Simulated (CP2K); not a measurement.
# NEXAFS of acetic anhydride from linear-response TDDFT, part 2 of 2

Wanted: line positions and strengths at the O K edge of acetic anhydride.

CP2K 2026.2; core excitations of acetic anhydride by linear-response TDDFT with core-valence separation.

So far. Step 2 (Relaxing the start structure): The optimisation converged. Bond lengths (Å): C1–C2 1.506, C2–O3 1.205, C2–O4 1.419, O4–C5 1.418, C5–C6 1.508, C5–O7 1.205, C–H 1.093 to 1.098. Step 4 (GW2X correction, O K edge): Against PBEh(45%) in aug-cc-pVDZ, the leading lines move by +5.05 eV (O3, to 532.14) and +4.31 eV (O4, to 535.77).

### Step 5. Another functional, O K edge

Level of this step: core excitations by linear-response TDDFT with core-valence separation, all-electron GAPW, PBE (CP2K).

Changed: functional from PBEh(45%) to PBE.

run.inp

```
&GLOBAL
  PROJECT mol
  RUN_TYPE ENERGY
  PRINT_LEVEL LOW
  PREFERRED_DIAG_LIBRARY SCALAPACK
&END GLOBAL
&FORCE_EVAL
  &DFT
    BASIS_SET_FILE_NAME EMSL_BASIS_SETS
    POTENTIAL_FILE_NAME POTENTIAL
    AUTO_BASIS RI_XAS MEDIUM
    CHARGE 0
    &MGRID
      CUTOFF 300
      REL_CUTOFF 50
      NGRIDS 5
    &END MGRID
    &QS
      METHOD GAPW
    &END QS
    &POISSON
      PERIODIC NONE
      PSOLVER WAVELET
    &END POISSON
    &SCF
      SCF_GUESS ATOMIC
      EPS_SCF 1.0E-07
      MAX_SCF 60
    &END SCF
    &XC
      &XC_FUNCTIONAL
        &PBE
        &END PBE
      &END XC_FUNCTIONAL
    &END XC
    &XAS_TDP
      &DONOR_STATES
        DEFINE_EXCITED BY_INDEX
        ATOM_LIST 3 4
        STATE_TYPES 1s 1s
        N_SEARCH 7
        LOCALIZE
      &END DONOR_STATES
      TAMM_DANCOFF T
      N_EXCITED 30
      GRID O 150 200
      &KERNEL
        RI_REGION 3
        &XC_FUNCTIONAL
          &PBE
          &END PBE
        &END XC_FUNCTIONAL
      &END KERNEL
    &END XAS_TDP
    &LOCALIZE
    &END LOCALIZE
  &END DFT
  &SUBSYS
    &CELL
      ABC 15 15 15
      PERIODIC NONE
    &END CELL
    &TOPOLOGY
      &CENTER_COORDINATES
      &END CENTER_COORDINATES
    &END TOPOLOGY
    &COORD
      C    -2.333237    0.359606    0.328234
      C    -1.217759    0.124461   -0.655513
      O    -1.318488    0.067523   -1.854979
      O    -0.006084   -0.020484    0.068115
      C     1.242625   -0.213090   -0.574714
      C     2.315900   -0.306919    0.480400
      O     1.397879   -0.282840   -1.767566
      H    -2.128955    1.261907    0.919832
      H    -3.272811    0.473572   -0.219142
      H    -2.404266   -0.480834    1.031282
      H     3.282703   -0.471246   -0.003538
      H     2.097395   -1.129119    1.174781
      H     2.345098    0.617462    1.072807
    &END COORD
    &KIND C
      BASIS_SET aug-cc-pVDZ
      POTENTIAL ALL
    &END KIND
    &KIND O
      BASIS_SET aug-cc-pVDZ
      POTENTIAL ALL
    &END KIND
    &KIND H
      BASIS_SET aug-cc-pVDZ
      POTENTIAL ALL
    &END KIND
  &END SUBSYS
&END FORCE_EVAL
```

On the command line:

```
$ OMP_NUM_THREADS=2 cp2k.psmp -i run.inp -o run.out
```

Numbers of over 12 decimals in the logs are rounded to 6 here.

The log of the run:

```text
 [... SCF ...]
 Total energy:                                              -381.349744
 [...]
  # Start of calculations for donor state of type 1s for atom   3 of kind O
    The following localized MO(s) have been associated with the donor state(s)
    based on the overlap with the components of a minimal STO basis:
                                             Spin   MO index     overlap(sum)
                                                1          2          0.99427
[...]
Mulliken population analysis retricted to the associated MO(s) yields:
                                                  Spin  MO index     charge
                                                     1         1      0.995
    Calculations done:
    First singlet XAS excitation energy (eV):                510.449699
  !===========================================================================!
  !     End of TDDFPT driven X-rays absorption spectroscopy calculations      !
  !===========================================================================!
 ENERGY| Total FORCE_EVAL ( QS ) energy [hartree]           -381.349744
```

The job ended after 70 s (2 threads of Arm Neoverse V2, shared host; peak memory 1.8 GiB; 1.8 min of CPU time).

Against PBEh(45%) in aug-cc-pVDZ, the leading lines move by -18.01 eV (O3, to 509.08) and -19.66 eV (O4, to 511.80); the strength of O3's goes from 0.0431 to 0.0127, so the two may not be the same state. The next line of O3 over the strength cut lies 1.17 eV higher, against 6.75.

### Step 6. Another basis, O K edge

Changed: basis from aug-cc-pVDZ to pc-1.

run.inp

```
&GLOBAL
  PROJECT mol
  RUN_TYPE ENERGY
  PRINT_LEVEL LOW
  PREFERRED_DIAG_LIBRARY SCALAPACK
&END GLOBAL
&FORCE_EVAL
  &DFT
    BASIS_SET_FILE_NAME EMSL_BASIS_SETS
    POTENTIAL_FILE_NAME POTENTIAL
    AUTO_BASIS RI_XAS MEDIUM
    CHARGE 0
    &MGRID
      CUTOFF 300
      REL_CUTOFF 50
      NGRIDS 5
    &END MGRID
    &QS
      METHOD GAPW
    &END QS
    &POISSON
      PERIODIC NONE
      PSOLVER WAVELET
    &END POISSON
    &SCF
      SCF_GUESS ATOMIC
      EPS_SCF 1.0E-07
      MAX_SCF 60
    &END SCF
    &XC
      &XC_FUNCTIONAL
        &HYB_GGA_XC_PBEH
          _BETA 0.45
        &END HYB_GGA_XC_PBEH
      &END XC_FUNCTIONAL
      &HF
        FRACTION 0.45
        &MEMORY
          MAX_MEMORY 6000
        &END MEMORY
      &END HF
    &END XC
    &XAS_TDP
      &DONOR_STATES
        DEFINE_EXCITED BY_INDEX
        ATOM_LIST 3 4
        STATE_TYPES 1s 1s
        N_SEARCH 7
        LOCALIZE
      &END DONOR_STATES
      TAMM_DANCOFF T
      N_EXCITED 30
      GRID O 150 200
      &KERNEL
        RI_REGION 3
        &XC_FUNCTIONAL
          &HYB_GGA_XC_PBEH
            _BETA 0.45
          &END HYB_GGA_XC_PBEH
        &END XC_FUNCTIONAL
        &EXACT_EXCHANGE
          FRACTION 0.45
        &END EXACT_EXCHANGE
      &END KERNEL
    &END XAS_TDP
    &LOCALIZE
    &END LOCALIZE
  &END DFT
  &SUBSYS
    &CELL
      ABC 15 15 15
      PERIODIC NONE
    &END CELL
    &TOPOLOGY
      &CENTER_COORDINATES
      &END CENTER_COORDINATES
    &END TOPOLOGY
    &COORD
      C    -2.333237    0.359606    0.328234
      C    -1.217759    0.124461   -0.655513
      O    -1.318488    0.067523   -1.854979
      O    -0.006084   -0.020484    0.068115
      C     1.242625   -0.213090   -0.574714
      C     2.315900   -0.306919    0.480400
      O     1.397879   -0.282840   -1.767566
      H    -2.128955    1.261907    0.919832
      H    -3.272811    0.473572   -0.219142
      H    -2.404266   -0.480834    1.031282
      H     3.282703   -0.471246   -0.003538
      H     2.097395   -1.129119    1.174781
      H     2.345098    0.617462    1.072807
    &END COORD
    &KIND C
      BASIS_SET pc-1
      POTENTIAL ALL
    &END KIND
    &KIND O
      BASIS_SET pc-1
      POTENTIAL ALL
    &END KIND
    &KIND H
      BASIS_SET pc-1
      POTENTIAL ALL
    &END KIND
  &END SUBSYS
&END FORCE_EVAL
```

The log of the run:

```text
 [... SCF ...]
 Total energy:                                              -381.235524
 [...]
  # Start of calculations for donor state of type 1s for atom   3 of kind O
    The following localized MO(s) have been associated with the donor state(s)
    based on the overlap with the components of a minimal STO basis:
                                             Spin   MO index     overlap(sum)
                                                1          2          0.99864
[...]
Mulliken population analysis retricted to the associated MO(s) yields:
                                                  Spin  MO index     charge
                                                     1         1      0.999
    Calculations done:
    First singlet XAS excitation energy (eV):                530.641963
  !===========================================================================!
  !     End of TDDFPT driven X-rays absorption spectroscopy calculations      !
  !===========================================================================!
 ENERGY| Total FORCE_EVAL ( QS ) energy [hartree]           -381.235524
```

Wall time 54 s (2 threads); peak memory 1.8 GiB; 83 s of CPU time.

Against PBEh(45%) in aug-cc-pVDZ, the leading lines move by -0.72 eV (O3, to 526.37) and -0.61 eV (O4, to 530.85); the strength of O3's goes from 0.0431 to 0.0452. The next line of O3 over the strength cut lies 6.15 eV higher, against 6.75.

```
                     atom  energy (eV)  states  strength, one atom
O3 (bonded to C), 2 alike       526.37       1              0.0452
                                532.52       1              0.0030
                                533.55       1              0.0044
                                534.13       1              0.0134
       O4 (bonded to 2 C)       530.85       1              0.0255
                                532.92       1              0.0154
                                533.83       1              0.0558
                                534.19       1              0.0062
```

### Step 7. Full TDDFT, O K edge

Changed: the Tamm–Dancoff approximation dropped. The orbitals of the earlier run with this functional and basis are copied in, so most of the SCF is skipped.

run.inp

```
&GLOBAL
  PROJECT mol
  RUN_TYPE ENERGY
  PRINT_LEVEL LOW
  PREFERRED_DIAG_LIBRARY SCALAPACK
&END GLOBAL
&FORCE_EVAL
  &DFT
    BASIS_SET_FILE_NAME EMSL_BASIS_SETS
    POTENTIAL_FILE_NAME POTENTIAL
    AUTO_BASIS RI_XAS MEDIUM
    CHARGE 0
    &MGRID
      CUTOFF 300
      REL_CUTOFF 50
      NGRIDS 5
    &END MGRID
    &QS
      METHOD GAPW
    &END QS
    &POISSON
      PERIODIC NONE
      PSOLVER WAVELET
    &END POISSON
    &SCF
      SCF_GUESS RESTART
      EPS_SCF 1.0E-07
      MAX_SCF 60
    &END SCF
    &XC
      &XC_FUNCTIONAL
        &HYB_GGA_XC_PBEH
          _BETA 0.45
        &END HYB_GGA_XC_PBEH
      &END XC_FUNCTIONAL
      &HF
        FRACTION 0.45
        &MEMORY
          MAX_MEMORY 6000
        &END MEMORY
      &END HF
    &END XC
    &XAS_TDP
      &DONOR_STATES
        DEFINE_EXCITED BY_INDEX
        ATOM_LIST 3 4
        STATE_TYPES 1s 1s
        N_SEARCH 7
        LOCALIZE
      &END DONOR_STATES
      TAMM_DANCOFF F
      N_EXCITED 30
      GRID O 150 200
      &KERNEL
        RI_REGION 3
        &XC_FUNCTIONAL
          &HYB_GGA_XC_PBEH
            _BETA 0.45
          &END HYB_GGA_XC_PBEH
        &END XC_FUNCTIONAL
        &EXACT_EXCHANGE
          FRACTION 0.45
        &END EXACT_EXCHANGE
      &END KERNEL
    &END XAS_TDP
    &LOCALIZE
    &END LOCALIZE
  &END DFT
  &SUBSYS
    &CELL
      ABC 15 15 15
      PERIODIC NONE
    &END CELL
    &TOPOLOGY
      &CENTER_COORDINATES
      &END CENTER_COORDINATES
    &END TOPOLOGY
    &COORD
      C    -2.333237    0.359606    0.328234
      C    -1.217759    0.124461   -0.655513
      O    -1.318488    0.067523   -1.854979
      O    -0.006084   -0.020484    0.068115
      C     1.242625   -0.213090   -0.574714
      C     2.315900   -0.306919    0.480400
      O     1.397879   -0.282840   -1.767566
      H    -2.128955    1.261907    0.919832
      H    -3.272811    0.473572   -0.219142
      H    -2.404266   -0.480834    1.031282
      H     3.282703   -0.471246   -0.003538
      H     2.097395   -1.129119    1.174781
      H     2.345098    0.617462    1.072807
    &END COORD
    &KIND C
      BASIS_SET aug-cc-pVDZ
      POTENTIAL ALL
    &END KIND
    &KIND O
      BASIS_SET aug-cc-pVDZ
      POTENTIAL ALL
    &END KIND
    &KIND H
      BASIS_SET aug-cc-pVDZ
      POTENTIAL ALL
    &END KIND
  &END SUBSYS
&END FORCE_EVAL
```

The log of the run:

```text
 [... SCF ...]
 Total energy:                                              -381.368725
 [...]
  # Start of calculations for donor state of type 1s for atom   3 of kind O
    The following localized MO(s) have been associated with the donor state(s)
    based on the overlap with the components of a minimal STO basis:
                                             Spin   MO index     overlap(sum)
                                                1          2          0.99597
[...]
Mulliken population analysis retricted to the associated MO(s) yields:
                                                  Spin  MO index     charge
                                                     1         1      0.996
    Calculations done:
    First singlet XAS excitation energy (eV):                531.230901
  !===========================================================================!
  !     End of TDDFPT driven X-rays absorption spectroscopy calculations      !
  !===========================================================================!
 ENERGY| Total FORCE_EVAL ( QS ) energy [hartree]           -381.368725
```

Wall time 29 s (2 threads); peak memory 2.8 GiB.

Against PBEh(45%) in aug-cc-pVDZ, the leading lines stay where they were.

### Step 8. Scalar relativity, O K edge

Changed: relativity from none to ZORA.

run.inp

```
&GLOBAL
  PROJECT mol
  RUN_TYPE ENERGY
  PRINT_LEVEL LOW
  PREFERRED_DIAG_LIBRARY SCALAPACK
&END GLOBAL
&FORCE_EVAL
  &DFT
    BASIS_SET_FILE_NAME EMSL_BASIS_SETS
    POTENTIAL_FILE_NAME POTENTIAL
    AUTO_BASIS RI_XAS MEDIUM
    CHARGE 0
    &MGRID
      CUTOFF 300
      REL_CUTOFF 50
      NGRIDS 5
    &END MGRID
    &QS
      METHOD GAPW
    &END QS
    &POISSON
      PERIODIC NONE
      PSOLVER WAVELET
    &END POISSON
    &SCF
      SCF_GUESS ATOMIC
      EPS_SCF 1.0E-07
      MAX_SCF 60
    &END SCF
    &RELATIVISTIC
      METHOD ZORA
      ZORA_TYPE MP
      TRANSFORMATION ATOM
    &END RELATIVISTIC
    &XC
      &XC_FUNCTIONAL
        &HYB_GGA_XC_PBEH
          _BETA 0.45
        &END HYB_GGA_XC_PBEH
      &END XC_FUNCTIONAL
      &HF
        FRACTION 0.45
        &MEMORY
          MAX_MEMORY 6000
        &END MEMORY
      &END HF
    &END XC
    &XAS_TDP
      &DONOR_STATES
        DEFINE_EXCITED BY_INDEX
        ATOM_LIST 3 4
        STATE_TYPES 1s 1s
        N_SEARCH 7
        LOCALIZE
      &END DONOR_STATES
      TAMM_DANCOFF T
      N_EXCITED 30
      GRID O 150 200
      &KERNEL
        RI_REGION 3
        &XC_FUNCTIONAL
          &HYB_GGA_XC_PBEH
            _BETA 0.45
          &END HYB_GGA_XC_PBEH
        &END XC_FUNCTIONAL
        &EXACT_EXCHANGE
          FRACTION 0.45
        &END EXACT_EXCHANGE
      &END KERNEL
    &END XAS_TDP
    &LOCALIZE
    &END LOCALIZE
  &END DFT
  &SUBSYS
    &CELL
      ABC 15 15 15
      PERIODIC NONE
    &END CELL
    &TOPOLOGY
      &CENTER_COORDINATES
      &END CENTER_COORDINATES
    &END TOPOLOGY
    &COORD
      C    -2.333237    0.359606    0.328234
      C    -1.217759    0.124461   -0.655513
      O    -1.318488    0.067523   -1.854979
      O    -0.006084   -0.020484    0.068115
      C     1.242625   -0.213090   -0.574714
      C     2.315900   -0.306919    0.480400
      O     1.397879   -0.282840   -1.767566
      H    -2.128955    1.261907    0.919832
      H    -3.272811    0.473572   -0.219142
      H    -2.404266   -0.480834    1.031282
      H     3.282703   -0.471246   -0.003538
      H     2.097395   -1.129119    1.174781
      H     2.345098    0.617462    1.072807
    &END COORD
    &KIND C
      BASIS_SET aug-cc-pVDZ
      POTENTIAL ALL
    &END KIND
    &KIND O
      BASIS_SET aug-cc-pVDZ
      POTENTIAL ALL
    &END KIND
    &KIND H
      BASIS_SET aug-cc-pVDZ
      POTENTIAL ALL
    &END KIND
  &END SUBSYS
&END FORCE_EVAL
```

The log of the run:

```text
 [... SCF ...]
 Total energy:                                              -381.663975
 [...]
  # Start of calculations for donor state of type 1s for atom   3 of kind O
    The following localized MO(s) have been associated with the donor state(s)
    based on the overlap with the components of a minimal STO basis:
                                             Spin   MO index     overlap(sum)
                                                1          2          0.99367
[...]
Mulliken population analysis retricted to the associated MO(s) yields:
                                                  Spin  MO index     charge
                                                     1         1      0.994
    Calculations done:
    First singlet XAS excitation energy (eV):                532.180544
  !===========================================================================!
  !     End of TDDFPT driven X-rays absorption spectroscopy calculations      !
  !===========================================================================!
 ENERGY| Total FORCE_EVAL ( QS ) energy [hartree]           -381.663975
```

The job ended after 98 s (2 threads; peak memory 2.8 GiB; 2.8 min of CPU time).

Against PBEh(45%) in aug-cc-pVDZ, the leading lines move by +0.95 eV (O3, to 528.04) and +0.95 eV (O4, to 532.41).

### Step 9. The O K edge level by level

| level | exact exchange (%) | O3 (eV) | O4 (eV) |
| --- | --- | --- | --- |
| PBE | 0 | 509.08 | 511.80 |
| PBEh(45%) | 45 | 527.09 | 531.46 |
| PBEh(45%) + GW2X | 45 | 532.14 | 535.77 |

Leading lines.

### Step 10. Results

* O 1s ionisation energy, PBEh(45%) + GW2X: O3 538.30 and O4 539.21 eV
* O K edge, leading lines, PBEh(45%) + GW2X: O3 532.14 eV and O4 535.77 eV

ZORA raises the O K line by 0.95 eV in this basis. At the O K edge the leading line of O3 moves from 509.1 eV (PBE) to 527.1 eV (PBEh(45%)); with GW2X it lies at 532.1 eV (PBEh(45%)). At PBEh(45%) + GW2X the leading lines run from O3 (bonded to C) to O4 (bonded to 2 C) over 3.63 eV. Lines are vertical, at one geometry, with no vibrational structure. GW2X ionisation energies and lines can be off by 1 to 2 eV either way, and a good line position may hide errors that cancel. These values hold no scalar relativity, about 0.4 eV for O 1s. Rydberg lines, and the discretised continuum above threshold, depend on the basis and the box.

[Banner, clock and machine lines of the logs are left out without a mark of their own.]

[Logs are printed without paths, hosts, clocks, repeated set-up lines and the standing remarks that a program may print on its own settings, such as how far it seeks lower states.]

[Hosts, paths, dates, database ids (printed as entryN), source tags and the programs' standing remarks are cut or masked in the printed files.]
